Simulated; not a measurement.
# The 1T-VSe2 monolayer between two gates, part 2 of 3

How does the 1T-VSe2 monolayer take up charge from its gate?

Plane-wave DFT, PBE-D3(BJ), built-in PAW.

So far. Step 2 (Relaxation): The lattice constant a goes from 3.330 to 3.285 Å.

**3. Gated layer, added electrons 0**

The slab is cut off from its images along the normal. A charged sheet stands for each gate, the layer takes the opposite charge, and a barrier ahead of the sheet keeps electrons from leaking to it. The uncharged case sets the zero; a dense mesh is needed because few carriers fill a small part of the zone.

The cell differs from the one that the last finished run ended in (c 37.992 → 36.678 Å).

Contents of input.yaml:

```yaml
crystal:
  lattice:
    - [3.2854127638, 0.0, 0.0]
    - [-1.6427063819, 2.8452509154, 0.0]
    - [0.0, 0.0, 36.6778718319]
  atoms:
    - { symbol: Se, position: [0.6666666667, 0.3333333333, 0.4566786229], spin: -0.03 }
    - { symbol: V, position: [0.0, 0.0, 0.5], spin: 0.41 }
    - { symbol: Se, position: [0.3333333333, 0.6666666667, 0.5433213771], spin: -0.03 }
  periodic: [true, true, false]
  symmetry: { detect: true }
magnetization:
  spin_polarized: true
kpoints:
  mp_grid: { grid: [48, 48, 1] }
  band_path:
    path: [[0, 0, 0], [0.5, 0, 0], [0.33333333, 0.33333333, 0], [0, 0, 0]]
    npoints: 16
hamiltonian:
  xc: pbe
  dispersion: d3bj
scf:
  occupations: { method: fermi_dirac, width: 0.02585 }
  convergence: { dr2_threshold: 1.0e-10 }
output:
  forces: true
  eigenvalues: true
  dos: { projected: true, e_range: [-3, 3], de: 0.01 }
  write_potential: true
  write_density: true
  volumetric_format: npy
  elf: true
external_charges:
  - { charge: 0, barrier: 10, axis: 3, height: 22.428, sigma: 0.25 }
  - { charge: 0, barrier: 10, axis: 3, height: 14.25, sigma: 0.25 }
```

The run is started by

```sh
> dft run input.yaml --threads 4 --pin off --max-ram 12288MiB --backend cpu --events-out ev --progress --plain --runs-dir out
```

Numbers of over 12 decimals in the logs are rounded to 6 here.

What it wrote:

```text
[...]
Crystal: 3 atoms, lattice volume = 342.858 Å³
Basis set: ecut = 420 eV, 6807 PW (Γ), exchange–correlation on 48×48×500 points (8 copies of the dense FFT grid, shifted against one another)
Bands: 28, of which v1, the nominal top of the filled ones, is band 23 counted from 1 (22 counted from 0)
Symmetry: 6 space group operations
k-points: 217 of 2304 (time reversal used)
[...]
Starting moments: Σ|m| = 0.47 μB on 3 of 3 sites
[...]
SCF iter   1: F=—  HF=-13852.694948 eV  |F-HF|=—  |Δ(HF+E_count)|=         —  Δρ=8.31e-3 (↑8.31e-3 ↓7.14e-3)  dr2=1.73e0  dr2_m=7.73e-3  M=0.299 μB ∫|m|=0.363 μB  β_m=0.30  ethr=3.10e-3  ⟨swp⟩=20.2  Hψ=102907  notcnv=0
[...]
SCF iter  13: F=-13853.539201 eV  HF=-13853.539201 eV  |F-HF|=2.76e-10  |Δ(HF+E_count)|=   1.05e-9  Δρ=3.06e-8 (↑2.38e-8 ↓3.06e-8)  dr2=1.61e-11  dr2_m=3.80e-13  M=0.529 μB ∫|m|=0.708 μB  ethr=1.00e-12  ⟨swp⟩=20.0  Hψ=99010  notcnv=0
SCF 1 converged in 13 iterations: F = -13853.539201 eV  dr2 = 1.61e-11
[...]
NSCF: frozen V_eff on 49 k-points
SCF converged after 13 iterations
Magnetization: 0.5294 μB (22.7647 up, 22.2353 down)
Absolute magnetization: 0.7046 μB (∫|ρ↑−ρ↓|, with the PAW one-centre terms)
[...]
Per-site moments (μB) at R_I (Å): [(-0.028404, 1.020693), (0.507711, 1.020693), (-0.028404, 1.020693)]
Free energy (F): -13853.539201 eV
[...]
Internal energy: -13853.535874 eV  (E = F + TS)
E sigma→0 (E₀):  -13853.537538 eV
Entropy (-TS):   -0.003327 eV (-1.109 meV/atom)
Fermi energy:    -4.655032 eV
[...]
--- Forces (eV/Å), atoms and charges each counted from 1 ---
  atom   1  Se    -0.00000000     0.00000000     0.11914145
  atom   2  V      0.00000000    -0.00000000    -0.00000078
  atom   3  Se    -0.00000000    -0.00000000    -0.11908826
  external charge   1     0.00000000     0.00000000     0.13262385
  external charge   2     0.00000000     0.00000000    -0.13267628
  max |Σ_I F_I| component, the external charges' with the atoms': 1.05e-8 eV/Å
--- Band table (eV; the first three rows and the last of 434) ---
  k-point 0 ↑: bands = [... 19 lower, -6.8624, -4.9758, -4.9758, -4.9467, -3.6029, -3.6029, -1.2706, -1.2706, ... 1 higher]
  k-point 1 ↑: bands = [... 19 lower, -6.7594, -4.9934, -4.9884, -4.9514, -3.6201, -3.5961, -1.3085, -1.2780, ... 1 higher]
  k-point 2 ↑: bands = [... 19 lower, -6.6403, -5.0559, -5.0246, -4.9576, -3.6664, -3.5771, -1.4151, -1.2993, ... 1 higher]
  k-point 216 ↓: bands = [... 19 lower, -8.1185, -7.3979, -7.3979, -3.5392, -3.5392, -3.4297, -2.0288, -2.0288, ... 1 higher]
```

The job ended after 3.1 min (4 threads of Arm Neoverse V1, shared host; peak memory 2.9 GiB; 12 min of CPU time).

The column dr2 measures how far the density is from self-consistency, as an energy; F and HF (Harris–Foulkes) agree once it is small.

This step gave:

```yaml
energy_at_zero_smearing: -13853.5375 eV
total_moment: 0.5294 μB
site_moments: -0.02840, 0.5077, -0.02840 μB
potential_beyond_the_upper_barrier_and_gate_less_the_barrier_from_the_fermi_level: 4.655 eV
```

Running mean over a fixed 2.8 Å (it still follows the layers) of the planar mean; beyond a gate it holds the 10 eV model barrier. The electron's electrostatic potential energy less the Fermi level by z:

```csv
z (Å),electron's electrostatic potential energy less the Fermi level (eV)
4,14.7
5,14.7
6,14.7
7,14.7
8,14.7
9,14.7
10,14.7
11,14.7
12,14.7
13,14.0
14,10.5
15,5.25
16,-0.512
17,-4.72
18,-6.66
19,-6.52
20,-3.26
21,0.921
22,7.33
23,11.7
24,14.5
25,14.7
26,14.7
27,14.7
28,14.7
29,14.7
30,14.7
31,14.7
32,14.7
33,14.7
```

The density of states has structure finer than the step of the table below, so its rows give means over 0.1 eV, whole bins alone (the curve runs from -3 to 1.99 eV). Peaks (eV: height): total -2.23: 6.52, -2.07: 6.66, 0.67: 5.77, 0.76: 6.98, 1.00: 13.2, 1.20: 9.10, 1.57: 5.57; up -2.23: 4.60, -0.31: 4.76, 0.67: 5.32, 0.76: 6.58, 1.00: 11.6; down -2.31: 3.62, -2.07: 5.50, 0.23: 3.13, 1.20: 9.05, 1.41: 3.68, 1.57: 5.57.

Density of states against energy, zero at the Fermi level; means over each step; values in states/eV a cell:

```csv
energy (eV),total,up,down
-2.9,3.14,1.84,1.29
-2.8,3.36,1.55,1.80
-2.7,3.12,1.61,1.51
-2.6,3.47,1.88,1.59
-2.5,3.47,1.69,1.78
-2.4,4.23,2.32,1.91
-2.3,5.06,2.43,2.63
-2.2,4.56,2.70,1.86
-2.1,4.07,1.21,2.86
-2.0,2.40,1.10,1.30
-1.9,2.18,1.08,1.10
-1.8,2.20,1.12,1.07
-1.7,2.53,1.41,1.12
-1.6,2.47,0.986,1.48
-1.5,1.90,0.888,1.01
-1.4,1.28,0.651,0.628
-1.3,1.19,0.650,0.540
-1.2,1.26,0.710,0.553
-1.1,1.51,0.908,0.597
-1.0,1.44,0.728,0.710
-0.9,1.31,0.546,0.764
-0.8,1.13,0.730,0.404
-0.7,1.08,0.754,0.324
-0.6,1.17,0.852,0.313
-0.5,1.54,1.02,0.519
-0.4,2.01,1.45,0.568
-0.3,2.82,2.20,0.622
-0.2,1.50,0.819,0.681
-0.1,1.46,0.704,0.759
0.0,1.51,0.631,0.875
0.1,1.67,0.568,1.10
0.2,2.43,0.505,1.93
0.3,1.35,0.432,0.920
0.4,0.990,0.322,0.668
0.5,1.14,0.570,0.572
0.6,3.29,2.79,0.500
0.7,4.38,3.95,0.434
0.8,3.61,3.24,0.366
0.9,2.88,1.94,0.941
1.0,7.60,5.71,1.89
1.1,4.35,1.54,2.81
1.2,5.07,0.450,4.62
1.3,1.61,0,1.61
1.4,2.19,0,2.19
1.5,2.49,0,2.49
1.6,2.95,0,2.95
1.7,0.598,0,0.598
1.8,0.618,0.618,0
1.9,0.764,0.764,0
```

Projected DOS per atom over height of the atomic layer and energy from the Fermi level. Layers: Se V Se from below.

Ten even steps from '_' (0.10 states/eV) to '@' (3.89 states/eV), each cell a mean:
```
______
__==__
__--__
..##..
..@@..
__##__
__--__
__--__
__--__
__::__
__==__
__..__
__..__
__..__
______
..__..
::..::
::::::
------
--::--
::::::
::::::
```
Columns: height of the atomic layer (Å) from 16.8 to 19.9; rows upwards: energy from the Fermi level (eV) from -2.98 to 1.97.

Projected DOS per atom, spin up over height of the atomic layer and energy from the Fermi level. Layers: Se V Se from below.

Ten even steps from '_' (0.00 states/eV) to '@' (2.80 states/eV), each cell a mean:
```
__..__
______
______
______
..@@..
..@@..
__--__
__..__
__..__
__::__
__==__
__::__
__..__
__..__
______
..__..
......
......
::--::
::::::
..::..
......
```
Columns: height of the atomic layer (Å) from 16.8 to 19.9; rows upwards: energy from the Fermi level (eV) from -2.98 to 1.97.

Projected DOS per atom, spin down over height of the atomic layer and energy from the Fermi level. Layers: Se V Se from below.

Ten even steps from '0' (0.00 states/eV) to '9' (2.59 states/eV), each cell a mean:
```
000
060
060
191
141
010
010
040
030
010
010
000
000
000
000
101
101
222
222
222
212
111
```
Columns: height of the atomic layer (Å) from 16.8 to 19.9; rows upwards: energy from the Fermi level (eV) from -2.98 to 1.97.

Deep bands are left out, so band numbers here count from the lowest band kept and differ from the log's. The electronic bands at the labelled points (eV, zero at the Fermi level; # counts the bands kept):

```csv
point,up #5,up #6,up #7,up #8,down #5,down #6,down #7,down #8
Γ,-0.32,-0.32,-0.29,1.05,0.22,0.22,0.26,1.00
halfway,-1.65,-1.01,-0.64,0.78,-1.64,-0.78,-0.14,1.25
M,-2.39,-1.04,-0.87,0.63,-2.37,-0.89,-0.58,1.19
halfway,-2.69,-2.48,-0.01,0.72,-2.62,-2.43,0.39,1.26
K,-2.82,-2.82,0.61,0.62,-2.74,-2.74,1.12,1.12
halfway,-2.29,-1.46,-0.19,0.62,-2.18,-1.40,0.35,0.93
Γ,-0.32,-0.32,-0.29,1.05,0.22,0.22,0.26,1.00
```

Site moment by atom:

```csv
atom,site moment (μB)
Se1,-0.028
V2,0.508
Se3,-0.028
```

Force by atom:

```csv
atom,x (eV/Å),y (eV/Å),z (eV/Å),size
Se1,0.000,0.000,0.119,0.119
V2,0.000,0.000,0.000,0.000
Se3,0.000,0.000,-0.119,0.119
```

Spin density in the ca plane at fractional y = 0.000, with atoms of V within 0.2 Å of it.

Ten even steps from '0' (-0.01 e/Å³) to '9' (0.61 e/Å³), each cell a mean:
```
00000000000000000000001375200000000000000000
00000000000000000000000121000000000000000000
00000000000000000000000000000000000000000000
00000000000000000000000000000000000000000000
00000000000000000000000000000000000000000000
00000000000000000000000000000000000000000000
00000000000000000000000010000000000000000000
00000000000000000000001243100000000000000000
00000000000000000000002597310000000000000000
```
Columns run along c (16.0 Å, from fractional 0.26 to 0.70 of the cell), rows up along a (3.3 Å). Atoms in or near the plane, at fractional coordinates: V at (0.50, 0.00).

Valence density in the ca plane at fractional y = 0.000, with atoms of V within 0.2 Å of it. It is the smooth field of the valence electrons, not physical close to the nuclei.

Values in units of 1e0 e/Å³, 5 rows by 16 columns, each cell a mean:
```
0.0 0.0 0.0 0.0 0.0 0.0 0.1 0.2 3.6 3.4 0.2 0.1 0.0 0.0 0.0 0.0
0.0 0.0 0.0 0.0 0.0 0.0 0.1 0.4 0.4 0.4 0.4 0.1 0.0 0.0 0.0 0.0
0.0 0.0 0.0 0.0 0.0 0.0 0.2 0.5 0.3 0.3 0.5 0.2 0.0 0.0 0.0 0.0
0.0 0.0 0.0 0.0 0.0 0.0 0.1 0.3 0.7 0.7 0.3 0.1 0.0 0.0 0.0 0.0
0.0 0.0 0.0 0.0 0.0 0.0 0.0 0.2 5.4 5.1 0.2 0.0 0.0 0.0 0.0 0.0
```
Columns run along c (16.0 Å, from fractional 0.26 to 0.70 of the cell), rows up along a (3.3 Å). Atoms in or near the plane, at fractional coordinates: V at (0.50, 0.00).

Electrostatic potential energy in the ca plane at fractional y = 0.000, with atoms of V within 0.2 Å of it. With pseudopotentials it is smooth inside the atoms' cores, unlike the true potential.

Values in eV, 5 rows by 16 columns, each cell a mean:
```
 10  10  10  10   9   1  -1  -4 -25 -25  -4  -1   1   9  10  10
 10  10  10  10   9   1  -3  -8 -10 -10  -8  -3   1   9  10  10
 10  10  10  10   9   1  -4 -13  -5  -5 -13  -4   1   9  10  10
 10  10  10  10   9   1  -2  -6 -15 -15  -6  -2   1   9  10  10
 10  10  10  10   9   1  -1  -4 -27 -26  -4  -1   1   9  10  10
```
Columns run along c (16.0 Å, from fractional 0.26 to 0.70 of the cell; values clipped at the 3rd and 97th percentile), rows up along a (3.3 Å). Atoms in or near the plane, at fractional coordinates: V at (0.50, 0.00).

There is no gap.

**4. Gated layer, added electrons -1×10¹³ per cm²**

Edit input.yaml of step 3 so:

```diff
@@ -13,2 +13,3 @@
   spin_polarized: true
+total_charge: 0.009348
 kpoints:
@@ -27,3 +28,2 @@
   eigenvalues: true
-  dos: { projected: true, e_range: [-3, 3], de: 0.01 }
   write_potential: true
@@ -31,5 +31,6 @@
   volumetric_format: npy
-  elf: true
 external_charges:
   - { charge: 0, barrier: 10, axis: 3, height: 22.428, sigma: 0.25 }
+  - { charge: -0.004674, axis: 3, height: 23.928, sigma: 0.33 }
   - { charge: 0, barrier: 10, axis: 3, height: 14.25, sigma: 0.25 }
+  - { charge: -0.004674, axis: 3, height: 12.75, sigma: 0.33 }
```

What it wrote:

```text
[...]
Crystal: 3 atoms, lattice volume = 342.858 Å³
Basis set: ecut = 420 eV, 6807 PW (Γ), exchange–correlation on 48×48×500 points (8 copies of the dense FFT grid, shifted against one another)
Bands: 28, of which v1, the nominal top of the filled ones, is band 22 counted from 1 (21 counted from 0)
Symmetry: 6 space group operations
k-points: 217 of 2304 (time reversal used)
[...]
Starting moments: Σ|m| = 0.47 μB on 3 of 3 sites
[...]
SCF iter   1: F=—  HF=-13852.663705 eV  |F-HF|=—  |Δ(HF+E_count)|=         —  Δρ=8.32e-3 (↑8.32e-3 ↓7.17e-3)  dr2=1.72e0  dr2_m=7.63e-3  M=0.299 μB ∫|m|=0.364 μB  β_m=0.30  ethr=3.10e-3  ⟨swp⟩=20.3  Hψ=103470  notcnv=0
[...]
SCF iter  13: F=-13853.494493 eV  HF=-13853.494493 eV  |F-HF|=3.06e-10  |Δ(HF+E_count)|=  8.31e-10  Δρ=1.74e-8 (↑1.74e-8 ↓1.31e-8)  dr2=1.40e-12  dr2_m=3.69e-13  M=0.533 μB ∫|m|=0.713 μB  ethr=1.00e-12  ⟨swp⟩=22.0  Hψ=92382  notcnv=0
SCF 1 converged in 13 iterations: F = -13853.494493 eV  dr2 = 1.40e-12
[...]
SCF converged after 13 iterations
Magnetization: 0.5330 μB (22.7618 up, 22.2288 down)
Absolute magnetization: 0.7095 μB (∫|ρ↑−ρ↓|, with the PAW one-centre terms)
[...]
Per-site moments (μB) at R_I (Å): [(-0.028611, 1.020693), (0.511293, 1.020693), (-0.028611, 1.020693)]
Free energy (F): -13853.494493 eV
[...]
Internal energy: -13853.491174 eV  (E = F + TS)
E sigma→0 (E₀):  -13853.492834 eV
Entropy (-TS):   -0.003318 eV (-1.106 meV/atom)
Fermi energy:    -4.927337 eV
[...]
--- Forces (eV/Å), atoms and charges each counted from 1 ---
  atom   1  Se     0.00000000     0.00000000     0.11432075
  atom   2  V      0.00000000    -0.00000000    -0.00000087
  atom   3  Se     0.00000000    -0.00000000    -0.11426820
  external charge   1     0.00000000     0.00000000     0.12998999
  external charge   2     0.00000000     0.00000000    -0.00021209
  external charge   3     0.00000000     0.00000000    -0.13004173
  external charge   4     0.00000000     0.00000000     0.00021209
  max |Σ_I F_I| component, the external charges' with the atoms': 6.10e-8 eV/Å
--- Band table (eV; the first three rows and the last of 434) ---
  k-point 0 ↑: bands = [... 18 lower, -7.1900, -7.1136, -5.2476, -5.2476, -5.2119, -3.8672, -3.8672, -1.5361, ... 2 higher]
  k-point 1 ↑: bands = [... 18 lower, -7.1881, -7.0166, -5.2647, -5.2601, -5.2169, -3.8844, -3.8604, -1.5740, ... 2 higher]
  k-point 2 ↑: bands = [... 18 lower, -7.1827, -6.8981, -5.3262, -5.2960, -5.2240, -3.9306, -3.8417, -1.6805, ... 2 higher]
  k-point 216 ↓: bands = [... 18 lower, -9.5601, -8.3812, -7.6578, -7.6578, -3.8036, -3.8036, -3.6977, -2.2925, ... 2 higher]
```

The job ended after 3 min (4 threads; peak memory 2.9 GiB).

Numbers from this step:

| Quantity | Value |
| --- | --- |
| energy at zero smearing | -13853.4928 eV |
| total moment | 0.5330 μB |
| site moments | -0.02861, 0.5113, -0.02861 μB |
| potential beyond the upper barrier and gate, less the barrier, from the Fermi level | 4.927 eV |

Deep bands are left out, so band numbers here count from the lowest band kept and differ from the log's. The electronic bands at the labelled points (eV, zero at the Fermi level; # counts the bands kept):

```csv
point,up #5,up #6,up #7,up #8,down #5,down #6,down #7,down #8
Γ,-0.32,-0.32,-0.28,1.06,0.23,0.23,0.27,1.01
halfway,-1.63,-1.01,-0.64,0.78,-1.62,-0.78,-0.14,1.26
M,-2.37,-1.03,-0.86,0.63,-2.35,-0.88,-0.58,1.20
halfway,-2.68,-2.47,-0.01,0.72,-2.61,-2.42,0.40,1.26
K,-2.81,-2.81,0.61,0.63,-2.73,-2.73,1.12,1.12
halfway,-2.28,-1.45,-0.19,0.63,-2.17,-1.39,0.36,0.94
Γ,-0.32,-0.32,-0.28,1.06,0.23,0.23,0.27,1.01
```

Force by atom:

```csv
atom,x (eV/Å),y (eV/Å),z (eV/Å),size
Se1,0.000,0.000,0.114,0.114
V2,0.000,0.000,0.000,0.000
Se3,0.000,0.000,-0.114,0.114
```

Against the uncharged case this takes -0.27 V.

**5. Gated layer, added electrons -2×10¹³ per cm²**

Edit input.yaml of step 4 so:

```diff
@@ -13,3 +13,3 @@
   spin_polarized: true
-total_charge: 0.009348
+total_charge: 0.018696
 kpoints:
@@ -33,4 +33,4 @@
   - { charge: 0, barrier: 10, axis: 3, height: 22.428, sigma: 0.25 }
-  - { charge: -0.004674, axis: 3, height: 23.928, sigma: 0.33 }
+  - { charge: -0.009348, axis: 3, height: 23.928, sigma: 0.33 }
   - { charge: 0, barrier: 10, axis: 3, height: 14.25, sigma: 0.25 }
-  - { charge: -0.004674, axis: 3, height: 12.75, sigma: 0.33 }
+  - { charge: -0.009348, axis: 3, height: 12.75, sigma: 0.33 }
```

What it wrote:

```text
[...]
Crystal: 3 atoms, lattice volume = 342.858 Å³
Basis set: ecut = 420 eV, 6807 PW (Γ), exchange–correlation on 48×48×500 points (8 copies of the dense FFT grid, shifted against one another)
Bands: 28, of which v1, the nominal top of the filled ones, is band 22 counted from 1 (21 counted from 0)
Symmetry: 6 space group operations
k-points: 217 of 2304 (time reversal used)
[...]
k-point 0 ↑: bands = [... 18 lower, -7.4590, -7.3653, -5.5198, -5.5198, -5.4775, -4.1319, -4.1319, -1.8021, ... 2 higher]
  k-point 1 ↑: bands = [... 18 lower, -7.4571, -7.2739, -5.5366, -5.5322, -5.4828, -4.1491, -4.1252, -1.8399, ... 2 higher]
  k-point 2 ↑: bands = [... 18 lower, -7.4517, -7.1562, -5.5971, -5.5679, -5.4908, -4.1953, -4.1067, -1.9463, ... 2 higher]
  k-point 216 ↓: bands = [... 18 lower, -9.8250, -8.6443, -7.9183, -7.9183, -4.0684, -4.0684, -3.9663, -2.5567, ... 2 higher]
[key lines of the parts left out:]
SCF converged after 13 iterations
Magnetization: 0.5365 μB (22.7589 up, 22.2224 down)
Free energy (F): -13853.447394 eV
Fermi energy:    -5.200117 eV
```

Wall time 3 min (4 threads); peak memory 2.9 GiB; 12 min of CPU time.

Deep bands are left out, so band numbers here count from the lowest band kept and differ from the log's. Electronic bands along the path, in eV, zero at the Fermi level; # counts the bands kept:

```csv
point,up #5,up #6,up #7,up #8,down #5,down #6,down #7,down #8
Γ,-0.32,-0.32,-0.28,1.07,0.23,0.23,0.28,1.02
halfway,-1.62,-1.00,-0.64,0.79,-1.61,-0.77,-0.13,1.27
M,-2.36,-1.03,-0.85,0.63,-2.34,-0.88,-0.57,1.20
halfway,-2.67,-2.45,0.00,0.73,-2.60,-2.41,0.41,1.27
K,-2.80,-2.80,0.61,0.63,-2.72,-2.72,1.13,1.13
halfway,-2.28,-1.44,-0.18,0.63,-2.17,-1.38,0.37,0.95
Γ,-0.32,-0.32,-0.28,1.07,0.23,0.23,0.28,1.02
```

Against the uncharged case this takes -0.55 V.

**6. Gated layer, added electrons -4×10¹³ per cm²**

Edit input.yaml of step 5 so:

```diff
@@ -13,3 +13,3 @@
   spin_polarized: true
-total_charge: 0.018696
+total_charge: 0.037392
 kpoints:
@@ -33,4 +33,4 @@
   - { charge: 0, barrier: 10, axis: 3, height: 22.428, sigma: 0.25 }
-  - { charge: -0.009348, axis: 3, height: 23.928, sigma: 0.33 }
+  - { charge: -0.018696, axis: 3, height: 23.928, sigma: 0.33 }
   - { charge: 0, barrier: 10, axis: 3, height: 14.25, sigma: 0.25 }
-  - { charge: -0.009348, axis: 3, height: 12.75, sigma: 0.33 }
+  - { charge: -0.018696, axis: 3, height: 12.75, sigma: 0.33 }
```

What it wrote:

```text
[...]
Crystal: 3 atoms, lattice volume = 342.858 Å³
Basis set: ecut = 420 eV, 6807 PW (Γ), exchange–correlation on 48×48×500 points (8 copies of the dense FFT grid, shifted against one another)
Bands: 28, of which v1, the nominal top of the filled ones, is band 22 counted from 1 (21 counted from 0)
Symmetry: 6 space group operations
k-points: 217 of 2304 (time reversal used)
[...]
k-point 0 ↑: bands = [... 18 lower, -7.9985, -7.8704, -6.0655, -6.0655, -6.0103, -4.6629, -4.6629, -2.3355, ... 2 higher]
  k-point 1 ↑: bands = [... 18 lower, -7.9966, -7.7888, -6.0819, -6.0778, -6.0160, -4.6801, -4.6564, -2.3732, ... 2 higher]
  k-point 2 ↑: bands = [... 18 lower, -7.9911, -7.6731, -6.1405, -6.1132, -6.0255, -4.7262, -4.6383, -2.4795, ... 2 higher]
  k-point 216 ↓: bands = [... 18 lower, -10.3562, -9.1720, -8.4405, -8.4405, -4.5994, -4.5994, -4.5047, -3.0865, ... 2 higher]
[key lines of the parts left out:]
SCF converged after 14 iterations
Magnetization: 0.5437 μB (22.7531 up, 22.2095 down)
Free energy (F): -13853.346008 eV
Fermi energy:    -5.747073 eV
```

The job ended after 3.1 min (4 threads; peak memory 2.9 GiB).

Deep bands are left out, so band numbers here count from the lowest band kept and differ from the log's. Electronic bands along the path, in eV, zero at the Fermi level; # counts the bands kept:

```csv
point,up #5,up #6,up #7,up #8,down #5,down #6,down #7,down #8
Γ,-0.32,-0.32,-0.26,1.08,0.24,0.24,0.30,1.03
halfway,-1.59,-1.00,-0.63,0.80,-1.57,-0.76,-0.11,1.29
M,-2.33,-1.02,-0.84,0.63,-2.31,-0.86,-0.55,1.21
halfway,-2.65,-2.43,0.01,0.73,-2.58,-2.38,0.43,1.28
K,-2.78,-2.78,0.61,0.64,-2.69,-2.69,1.15,1.15
halfway,-2.27,-1.42,-0.18,0.65,-2.16,-1.36,0.38,0.97
Γ,-0.32,-0.32,-0.26,1.08,0.24,0.24,0.30,1.03
```

Against the uncharged case this takes -1.09 V.

(Continued in part 3 of 3.)

[Logs are printed without paths, hosts, clocks, repeated set-up lines and the standing remarks that a program may print on its own settings, such as how far it seeks lower states.]

[Hosts, paths, dates, database ids (printed as entryN), source tags and the programs' standing remarks are cut or masked in the printed files.]

[Maps of the electrostatic potential energy from the program leave out the sawtooth potential of an applied field or a dipole correction, so their vacuum need not be flat; planar profiles and work functions include it.]

[The density of states shown here was stored with 400 of the rows of the run's finer table, so its peaks can read low, often by over a quarter, or be missed, and its means over a window can be off by a tenth or more.]
